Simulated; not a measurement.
# AgCl/CaS: band offsets and transmission through a thin layer, part 2 of 5

Is the second crystal in AgCl/CaS a barrier for electrons, for holes, or both? The lead is AgCl rock salt(001) and the layer set into it CaS rock salt(001), on a common net of side 3.967 Å (+0.0 % and -1.8 % against typed lattice constants near PBE's). Layer spacings come from each crystal relaxed along the normal on that net, and the joins take the mean spacing. The first steps treat the bulk crystals alone. LDA has lattice constants of its own, so the true strain differs.

LDA DFT, plane waves, PAW files (the session's first sound run).

So far. Step 3 (Band edges, strain 0, crystal AgCl rock salt(001)): The searched edges give 0.422 eV, as on the mesh.

### 4. Relaxing along the normal, strain -0.0175, crystal CaS rock salt(001)

System of this step: CaS. Symmetry: I4/mmm, No. 139, tetragonal system. The conventional cell has a = 3.967 Å, b = 3.967 Å, c = 5.780 Å, α = 90.00°, β = 90.00°, γ = 90.00°. Nearest to S lie 6 Ca at 2.81 to 2.89 Å. Nearest to Ca lie 6 S at 2.81 to 2.89 Å. Farther neighbours and most contacts between anions are not listed.

The crystal is held to the common net and relaxed along the normal.

Contents of input.yaml:

```yaml
crystal:
  lattice:
    - [3.967, 0.0, 0.0]
    - [0.0, 3.967, 0.0]
    - [0.0, 0.0, 5.7798703586]
  atoms:
    - { symbol: S, position: [0.0, 0.0, 0.0] }
    - { symbol: Ca, position: [0.5, 0.5, 0.0] }
    - { symbol: S, position: [0.5, 0.5, 0.5] }
    - { symbol: Ca, position: [0.0, 0.0, 0.5] }
kpoints:
  mp_grid: { grid: [6, 6, 4] }
scf:
  occupations: { method: fixed }
  max_iter: 120
hamiltonian:
  xc: lda
output: {}
relax:
  f_tol: 0.01
  max_steps: 40
  cell: { fix: [a, b, angles] }
```

Run with:

```
> dft run input.yaml --threads 8 --pin off --max-ram 20480MiB --backend cpu --events-out ev --progress --plain --runs-dir out
```

Numbers of over 12 decimals in the logs are rounded to 6 here.

The log of the run:

```text
[...]
Crystal: 4 atoms, lattice volume = 90.958 Å³
Basis set: ecut = 420 eV, 1803 PW (Γ)
Bands: 20, of which v1, the nominal top of the filled ones, is band 16 counted from 1 (15 counted from 0)
Symmetry: 32 space group operations
[...]
k-points: 30 of 144
[...]
SCF iter   1: F=—  HF=-5293.341084 eV  |F-HF|=—  |Δ(HF+E_count)|=         —  Δρ=5.75e-3  dr2=3.07e-2  ethr=1.77e-3  ⟨swp⟩=4.5  Hψ=2611  notcnv=0  defer=42
[...]
SCF iter   6: F=-5293.331873 eV  HF=-5293.331873 eV  |F-HF|=8.19e-11  |Δ(HF+E_count)|=   1.63e-7  Δρ=3.14e-6  dr2=6.91e-9  ethr=3.13e-10  ⟨swp⟩=3.0  Hψ=2353  notcnv=0
SCF 1 converged in 6 iterations: F = -5293.331873 eV  dr2 = 6.91e-9
[...]
relax step   1: F+E_penalty+E_count = -5293.33187343 eV  Δ(F+E_penalty+E_count) = +0.000e0 eV  max|allowed force component| = 6.539e-30 eV/Å  Δτ_max = 0.0000 Å  P = -3.162 GPa  Ω = 90.958 Å³  fix = [a, b, alpha, beta, gamma]  reactions: a -2.225, b -2.225 GPa  (6 SCF iters, dr2 threshold 1.00e-7 eV, accepted)
Crystal: 4 atoms, lattice volume = 86.524 Å³
Basis set: ecut = 420 eV, 1707 PW (Γ)
[...]
SCF iter   5: F=-5293.390108 eV  HF=-5293.390108 eV  |F-HF|=3.91e-8  |Δ(HF+E_count)|=   3.77e-7  Δρ=1.39e-5  dr2=1.85e-7  ethr=1.25e-9  ⟨swp⟩=3.2  Hψ=2410  notcnv=0
SCF 2 converged in 5 iterations: F = -5293.390108 eV  dr2 = 1.85e-7
relax step   2: F+E_penalty+E_count = -5293.39010837 eV  Δ(F+E_penalty+E_count) = -5.823e-2 eV  max|allowed force component| = 4.172e-30 eV/Å  Δτ_max = 0.0000 Å  P = -0.233 GPa  Ω = 86.524 Å³  energy of the carried Pulay correction = +1.741e-4 eV  fix = [a, b, alpha, beta, gamma]  reactions: a -1.130, b -1.130 GPa  (5 SCF iters, dr2 threshold 4.00e-7 eV, accepted)
Crystal: 4 atoms, lattice volume = 87.573 Å³
Basis set: ecut = 420 eV, 1715 PW (Γ)
[...]
SCF iter   5: F=-5293.393674 eV  HF=-5293.393674 eV  |F-HF|=4.17e-9  |Δ(HF+E_count)|=   4.14e-8  Δρ=3.55e-6  dr2=1.15e-8  ethr=1.25e-9  ⟨swp⟩=4.0  Hψ=1929  notcnv=0
SCF 3 converged in 5 iterations: F = -5293.393674 eV  dr2 = 1.15e-8
relax step   3: F+E_penalty+E_count = -5293.39367406 eV  Δ(F+E_penalty+E_count) = -3.566e-3 eV  max|allowed force component| = 5.645e-30 eV/Å  Δτ_max = 0.0000 Å  P = -1.071 GPa  Ω = 87.573 Å³  energy of the carried Pulay correction = +1.321e-4 eV  fix = [a, b, alpha, beta, gamma]  reactions: a -1.403, b -1.403 GPa  (5 SCF iters, dr2 threshold 4.00e-7 eV, accepted)
[...]
relax step   4: F+E_penalty+E_count = -5293.39397781 eV  Δ(F+E_penalty+E_count) = -3.038e-4 eV  max|allowed force component| = 2.317e-30 eV/Å  Δτ_max = 0.0000 Å  P = -0.906 GPa  Ω = 87.355 Å³  energy of the carried Pulay correction = +1.408e-4 eV  fix = [a, b, alpha, beta, gamma]  reactions: a -1.346, b -1.346 GPa  (3 SCF iters, dr2 threshold 4.00e-7 eV, accepted)
[...]
SCF iter   5: F=-5293.393854 eV  HF=-5293.393854 eV  |F-HF|=1.82e-12  |Δ(HF+E_count)|=  6.73e-11  Δρ=6.88e-8  dr2=3.58e-12  ethr=1.00e-12  ⟨swp⟩=4.0  Hψ=1907  notcnv=0
SCF 5 converged in 5 iterations: F = -5293.393854 eV  dr2 = 3.58e-12
relax step   5: F+E_penalty+E_count = -5293.39385433 eV  Δ(F+E_penalty+E_count) = +1.235e-4 eV  max|allowed force component| = 2.256e-30 eV/Å  Δτ_max = 0.0000 Å  P = -0.906 GPa  Ω = 87.355 Å³  fix = [a, b, alpha, beta, gamma]  reactions: a -1.347, b -1.347 GPa  stress off target by 2.45e-2 GPa on what of the cell is left free  SCF on the basis re-selected at this cell (its energy is not comparable with the rows above)  (5 SCF iters)
[...]
SCF converged after 5 iterations
Free energy (F): -5293.393854 eV
[...]
Internal energy: -5293.393854 eV  (E = F + TS)
E sigma→0 (E₀):  -5293.393854 eV
Fermi energy:    6.344229 eV
[...]
--- Stress (GPa, compression-positive) ---
       -1.347021       0.000000       0.000000
        0.000000      -1.347021       0.000000
        0.000000       0.000000      -0.024489
  P = ⅓ Tr σ = -0.9062 GPa (-9.062 kbar)
--- Relaxed structure (4 steps of the walk, 4 accepted, 1 SCFs on fresh bases) ---
[...]
cell:  # Å, volume = 87.3551 Å³
    - [3.967, 0, 0.0]
    - [0, 3.967, 0.0]
    - [0.0, 0.0, 5.550908]
  atoms:
    - { symbol: S, position: [0, 0, 0] }
    - { symbol: Ca, position: [0.5, 0.5, 0] }
    - { symbol: S, position: [0.5, 0.5, 0.5] }
    - { symbol: Ca, position: [0, 0, 0.5] }
```

Wall time 2 s (8 threads of Arm Neoverse V1, shared host); peak memory 0.41 GiB; 12 s of CPU time.

Relaxation path:

```csv
step,energy less that of the first step (eV),largest force component (eV/Å),pressure (GPa),volume (Å³)
1,0.0000,0.0000,-3.16,90.96
2,-0.0582,0.0000,-0.23,86.52
3,-0.0618,0.0000,-1.07,87.57
4,-0.0621,0.0000,-0.91,87.36
5*,-0.0620,0.0000,-0.91,87.36
```

Relaxation steps marked * repeat the geometry before them on a plane-wave basis chosen anew for their cell, so energy and pressure can jump there.

The run keeps the 32 symmetry operations that it works with, so distortions that break them were not tested.

```csv
"conventional cell, symmetrised",before,after,change
a (Å),3.967,3.967,+0.0 %
b (Å),3.967,3.967,+0.0 %
c (Å),5.780,5.551,-4.0 %
volume (Å³/atom),22.74,21.84,-4.0 %
```

The relaxed structure:

```xyz
4
Lattice="3.9670 0.0000 0.0000 0.0000 3.9670 0.0000 0.0000 0.0000 5.5509" Properties=species:S:1:pos:R:3 pbc="T T T"
S     0.0000    0.0000    0.0000
Ca    1.9835    1.9835    0.0000
S     1.9835    1.9835    2.7755
Ca    0.0000    0.0000    2.7755
```

This step gave:

```
free energy  : -5293.3939 eV
Fermi energy : 6.344 eV
pressure     : -0.9062 GPa
```

The cell shrank by 4.0 % in volume.

### 5. The bulk crystal and its band edges, strain -0.0175, crystal CaS rock salt(001)

The band edges of the next crystal.

Edit input.yaml of step 4 so:

```diff
@@ -4,3 +4,3 @@
     - [0.0, 3.967, 0.0]
-    - [0.0, 0.0, 5.7798703586]
+    - [0.0, 0.0, 5.5509075989]
   atoms:
@@ -12,2 +12,3 @@
   mp_grid: { grid: [6, 6, 4] }
+  band_path: { path: [VBM, CBM], npoints: 24 }
 scf:
@@ -17,6 +18,7 @@
   xc: lda
-output: {}
-relax:
-  f_tol: 0.01
-  max_steps: 40
-  cell: { fix: [a, b, angles] }
+output:
+  eigenvalues: true
+checkpoint:
+  write: CaS.run
+  compress: false
+  write_wavefunctions: false
```

The log of the run:

```text
[...]
Crystal: 4 atoms, lattice volume = 87.355 Å³
Basis set: ecut = 420 eV, 1715 PW (Γ)
Bands: 20, of which v1, the nominal top of the filled ones, is band 16 counted from 1 (15 counted from 0)
Symmetry: 32 space group operations
[...]
k-points: 30 of 144
[...]
SCF iter   1: F=—  HF=-5293.402371 eV  |F-HF|=—  |Δ(HF+E_count)|=         —  Δρ=5.81e-3  dr2=2.86e-2  ethr=1.77e-3  ⟨swp⟩=4.4  Hψ=2587  notcnv=0  defer=45
[...]
SCF iter   7: F=-5293.393854 eV  HF=-5293.393854 eV  |F-HF|=3.02e-9  |Δ(HF+E_count)|=   4.44e-8  Δρ=1.56e-6  dr2=3.75e-9  ethr=3.13e-10  ⟨swp⟩=7.4  Hψ=2668  notcnv=0
SCF 1 converged in 7 iterations: F = -5293.393854 eV  dr2 = 3.75e-9
[...]
SCF converged after 7 iterations
Free energy (F): -5293.393854 eV
[...]
Internal energy: -5293.393854 eV  (E = F + TS)
E sigma→0 (E₀):  -5293.393854 eV
Fermi energy:    6.344202 eV
[...]
--- Band table (eV; the first three rows and the last of 30) ---
  k-point 0: bands = [... 12 lower, 5.4496, 6.3311, 6.3311, 6.3442, 8.3430, 10.2541, 10.2541, 10.3356]
  k-point 1: bands = [... 12 lower, 5.5102, 5.5102, 6.0946, 6.0946, 8.5598, 9.9293, 10.8726, 10.8959]
  k-point 2: bands = [... 12 lower, 5.7260, 5.7260, 5.7260, 5.7260, 9.1597, 9.1597, 11.3948, 11.3948]
  k-point 29: bands = [... 12 lower, 4.3972, 4.3972, 4.5966, 4.5966, 11.0901, 11.0901, 11.0901, 11.0901]
```

The job ended after 1.6 s (8 threads; peak memory 0.39 GiB).

Numbers from this step:

```yaml
gap_on_the_k_mesh: 1.999 eV
gap_on_path: 1.999 eV, by band count; negative where bands overlap
edge_places_on_path: 0, 0 1/A along the path
```

Levels at VBM (eV): -2.41, -0.89, -0.89, -0.01, -0.01, 0.00, 2.00, 3.91, 3.91, 3.99.

The searched edges give 2.00 eV, as on the mesh.

### 6. Transmission through the layer, stack AgCl 7 / CaS 1, barrier thickness 2.66 Å

This step: LDA DFT, plane waves, PAW files; ballistic transmission by layer matching, the first crystal as both leads.

System of this step: AgCl (7) / CaS (1). The cell holds 16 atoms: 7 Cl, 7 Ag, 1 S and 1 Ca. Its edges and angles: a = 3.967 Å, b = 3.967 Å, c = 20.653 Å, α = 90.0°, β = 90.0°, γ = 90.0°. Regions: 0: AgCl, 14 atoms (7 Cl and 7 Ag); 1: CaS, 2 atoms (1 S and 1 Ca). The structure's axis is c.

The layer is set into the first crystal, whose middle serves as both leads. T(E) is solved over a window about the lead's gap, at the wavevectors (0, 0) and (0, 0.5).

Contents of input.yaml:

```yaml
crystal:
  lattice:
    - [3.967, 0.0, 0.0]
    - [0.0, 3.967, 0.0]
    - [0.0, 0.0, 20.65286425]
  atoms:
    - { symbol: Cl, position: [0.0, 0.0, 0.0] }
    - { symbol: Ag, position: [0.5, 0.5, 0.0] }
    - { symbol: Cl, position: [0.5, 0.5, 0.1236591568] }
    - { symbol: Ag, position: [0.0, 0.0, 0.1236591568] }
    - { symbol: Cl, position: [0.0, 0.0, 0.2473183136] }
    - { symbol: Ag, position: [0.5, 0.5, 0.2473183136] }
    - { symbol: Cl, position: [0.5, 0.5, 0.3709774704] }
    - { symbol: Ag, position: [0.0, 0.0, 0.3709774704] }
    - { symbol: Cl, position: [0.0, 0.0, 0.4946366272] }
    - { symbol: Ag, position: [0.5, 0.5, 0.4946366272] }
    - { symbol: Cl, position: [0.5, 0.5, 0.618295784] }
    - { symbol: Ag, position: [0.0, 0.0, 0.618295784] }
    - { symbol: Cl, position: [0.0, 0.0, 0.7419549408] }
    - { symbol: Ag, position: [0.5, 0.5, 0.7419549408] }
    - { symbol: S, position: [0.5, 0.5, 0.8709774704] }
    - { symbol: Ca, position: [0.0, 0.0, 0.8709774704] }
kpoints:
  mp_grid: { grid: [6, 6, 1] }
scf:
  occupations: { method: fermi_dirac, width: 0.02585 }
  max_iter: 120
hamiltonian:
  xc: lda
output:
  eigenvalues: true
  transmission:
    leads: [[6, 8]]
    kpoints: [[0.0, 0.0], [0.0, 0.5]]
    e_range: [-1.71, 2.19]
    de: 0.05
  write_potential: true
  write_density: true
  volumetric_format: npy
```

The log of the run:

```text
[...]
Crystal: 16 atoms, lattice volume = 325.016 Å³
Basis set: ecut = 420 eV, 6381 PW (Γ)
Bands: 119, of which v1, the nominal top of the filled ones, is band 99 counted from 1 (98 counted from 0)
Symmetry: 16 space group operations
[...]
k-points: 10 of 36
[...]
SCF iter   1: F=—  HF=-62167.253528 eV  |F-HF|=—  |Δ(HF+E_count)|=         —  Δρ=1.14e-2  dr2=3.92e-1  ethr=1.77e-3  ⟨swp⟩=7.6  Hψ=4858  notcnv=0  defer=9
[...]
SCF iter   8: F=-62167.130545 eV  HF=-62167.130545 eV  |F-HF|=6.90e-9  |Δ(HF+E_count)|=   5.88e-9  Δρ=2.36e-6  dr2=1.96e-8  ethr=5.05e-11  ⟨swp⟩=9.9  Hψ=4327  notcnv=0
SCF 1 converged in 8 iterations: F = -62167.130545 eV  dr2 = 1.96e-8
[...]
transmission: 17 of 58 steps passed
transmission: 29 of 58 steps passed
transmission: 46 of 58 steps passed
transmission: 58 of 58 steps passed
SCF converged after 8 iterations
Free energy (F): -62167.130545 eV
[...]
Internal energy: -62167.130512 eV  (E = F + TS)
E sigma→0 (E₀):  -62167.130529 eV
Entropy (-TS):   -0.000033 eV (-0.002 meV/atom)
Fermi energy:    9.215913 eV
[...]
--- Band table (eV; the first three rows and the last of 10) ---
  k-point 0: bands = [... 95 lower, 6.9976, 7.2061, 8.2768, 8.2768, 9.3846, 10.5053, 10.7917, 10.9325, ... 16 higher]
  k-point 1: bands = [... 95 lower, 7.5979, 7.7371, 7.9051, 8.0684, 10.1368, 11.0187, 11.0709, 11.3436, ... 16 higher]
  k-point 2: bands = [... 95 lower, 7.8646, 8.0608, 8.2907, 8.7091, 11.6271, 11.7961, 12.0367, 12.3511, ... 16 higher]
  k-point 9: bands = [... 95 lower, 7.1668, 7.3361, 7.3361, 7.5670, 10.6142, 10.8226, 11.6847, 11.7170, ... 16 higher]
--- Transmission ---
  basis      : 137 plane waves across, 29 finite elements along
  points     : 2, as listed
  energies   : 79 from -1.710000 to 2.190000 eV about the Fermi level, 0.050000 eV apart; the leads are filled to 0.000000 eV, and channels, transmission and decay are at -0.010000 eV
  crystal 0  : Cl1Ag1, at the sites [6, 8], period 2.5539 Å, over 17.88 Å; its Hamiltonian steps by up to 0.4 meV
    offset         : up to 0.0000 Å between an atom of the period and one for which it stands
    channels       : 5.000000e-1 a spin
    conductance    : none, the energies end too early or step too widely for 300 K: set another output.transmission.e_range or a lower de, or, where they end at an eighth of basis.ecutwfc, a higher one
    slowest decay  : 0.1877 /Å at (0.0000, 0.5000)
  junction   : crystal 0 to crystal 0, 8.24 to 26.34 Å
    transmission   : 7.464094e-5 a spin
[...]
```

Run time: 11 s. Hardware: 8 threads; peak memory 1.6 GiB; 75 s of CPU time.

Numbers from this step:

- free energy: -62167.1305 eV
- Fermi energy: 9.216 eV
- potential step in the lower lead: 0.4 meV
- slowest decay in the lead, at its filling level: 0.1877 Å⁻¹

One spin. Transmission, mean over the listed wavevectors against energy, zero at the Fermi level:

```csv
energy (eV),"transmission, mean over the listed wavevectors"
-1.71,0.488
-1.56,0.477
-1.46,0.470
-1.31,0.455
-1.16,0.668
-1.06,0.520
-0.91,0.389
-0.76,0.341
-0.61,0.257
-0.51,0.153
-0.36,0
-0.21,0
-0.11,0
-0.01,7.5e-5
0.04,0.0591
0.19,0.193
0.29,0.258
0.44,0.331
0.59,0.386
0.69,0.416
0.84,0.452
0.99,0.480
1.09,0.493
1.24,0.493
1.39,0.493
1.54,0.501
1.64,0.503
1.79,0.504
1.94,0.503
2.04,0.502
2.19,0.497
```

Lower lead, k parallel (0, 0); values up to 1.5 1/Å, a degenerate pair printed once or twice; energies at which all values exceed this have no row. Table of Im kz of the slowest decaying states by energy, zero at the Fermi level:

```csv
energy (eV),decay 1 (Å⁻¹),decay 2 (Å⁻¹),decay 3 (Å⁻¹),decay 4 (Å⁻¹)
-1.610,0.287,0.354,0.441,1.11
-1.410,0.266,0.393,0.478,1.16
-1.210,0.246,0.422,0.508,1.21
-1.010,0.225,0.444,0.534,1.26
-0.810,0.203,0.461,0.556,1.30
-0.610,0.177,0.473,0.575,1.33
-0.410,0.146,0.482,0.591,1.36
-0.210,0.104,0.488,0.605,1.39
-0.010,0.491,0.617,1.41,-
0.190,0.491,0.628,1.44,1.50
0.390,0.370,0.607,0.637,1.46
0.590,0.304,0.644,0.660,1.49
0.790,0.245,0.650,0.699,1.49
0.990,0.181,0.656,0.729,1.48
1.190,0.0883,0.660,0.754,1.47
1.390,0.663,0.776,1.47,-
1.590,0.665,0.795,1.46,-
1.790,0.666,0.811,1.45,-
1.990,0.666,0.825,1.44,-
```

Lower lead, k parallel (0, 0). The Re kz of states that move upwards by energy, zero at the Fermi level:

```csv
energy (eV),channel 1 (Å⁻¹),channel 2 (Å⁻¹)
-0.210,-,-
-0.010,0.00180,-
0.190,0.107,-
0.390,0.153,-
0.590,0.190,-
0.790,0.222,-
0.990,0.252,-
1.190,0.279,-
1.390,-1.11,0.306
1.590,-1.03,0.332
1.790,-0.984,0.358
1.990,-0.941,0.383
```

Lower lead, k parallel (0, 0.5); values up to 1.5 1/Å, a degenerate pair printed once or twice; energies at which all values exceed this have no row. Table of Im kz of the slowest decaying states by energy, zero at the Fermi level:

```csv
energy (eV),decay 1 (Å⁻¹),decay 2 (Å⁻¹),decay 3 (Å⁻¹),decay 4 (Å⁻¹)
-1.610,0.492,0.571,1.32,1.39
-1.410,0.423,0.514,1.38,1.41
-1.210,0.165,0.532,1.43,1.43
-1.010,0.547,1.44,1.46,1.49
-0.810,0.307,0.560,1.45,1.46
-0.610,0.399,0.570,1.43,1.46
-0.410,0.0442,0.452,0.579,1.41
-0.210,0.139,0.487,0.586,1.38
-0.010,0.188,0.513,0.593,1.35
0.190,0.224,0.533,0.600,1.32
0.390,0.252,0.547,0.606,1.29
0.590,0.274,0.559,0.614,1.26
0.790,0.291,0.567,0.622,1.22
0.990,0.304,0.574,0.634,1.18
1.190,0.313,0.578,0.648,1.14
1.390,0.317,0.580,0.667,1.09
1.590,0.316,0.581,0.693,1.04
1.790,0.311,0.580,0.726,0.979
1.990,0.300,0.578,0.769,0.910
```

At the listed wavevectors the lead's channels close after -0.46 eV and open again at -0.01 eV (grid energies). At +0.19 eV, 0.2 eV over the upper of these grid energies, the mean transmission is 0.19, and at -0.66 eV it is 0.29. In the worse lead the potential repeats within 0.4 meV, which the program lets pass.

(Continued in part 3 of 5.)

[Logs are printed without paths, hosts, clocks, repeated set-up lines and the standing remarks that a program may print on its own settings, such as how far it seeks lower states.]

[Hosts, paths, dates, database ids (printed as entryN), source tags and the programs' standing remarks are cut or masked in the printed files.]
